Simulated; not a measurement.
## Lattice dynamics of NaSnI3 (model cell, started as cubic perovskite with Sn in the octahedra)

Symmetry: Pm-3m, No. 221, cubic system. Conventional cell: a = 6.010 Å, b = 6.010 Å, c = 6.010 Å, α = 90.00°, β = 90.00°, γ = 90.00°. Na has 12 I at 4.25 Å nearest. Nearest to Sn lie 6 I at 3.01 Å. Nearest to I lie 2 Sn at 3.01 Å. Farther neighbours and most contacts between anions are not listed.

* method: DFT LDA, scalar-relativistic, plane waves, PAW
* program: unnamed code
* settings: cutoff 420 eV, 6×6×6 k-mesh, Methfessel-Paxton occupations, smearing width 0.15 eV
* cost: 1 run, 2 min in all on 8 threads of Arm Neoverse V1, shared host (the runs of this entry)
* notes: The structure was built from a prototype and need not be the compound’s stable phase. With no gap, or one that is small against the smearing, the frequencies hang on the k mesh and the smearing, most of all near Kohn anomalies. A semilocal functional can close a gap that the real compound would have, so the metallic treatment may be an artefact of the level. Spin-orbit coupling is left out, which can matter for the heavy elements here. The starting cell was built on a prototype and not taken from a measurement, so the phase need not exist. These are harmonic frequencies at zero temperature: anharmonic shifts, linewidths and thermal expansion are left out.
* space group (within 0.01 Å): Pm-3m
* volume per atom: 43.4 Å³
* electronic character: no gap on this mesh
* highest optical mode at the zone centre (no LO-TO term): 92.6 cm⁻¹
* lowest optical zone-centre mode: -81.9 cm⁻¹
* imaginary modes at Γ (the only wavevector solved): yes

A zone-centre mode is imaginary (81.9i cm⁻¹), so this structure is not a minimum of the energy. The optical modes at Γ span -82 to 93 cm⁻¹ (negative means imaginary).

[Hosts, paths, dates, database ids (printed as entryN), source tags and the programs' standing remarks are cut or masked in the printed files.]
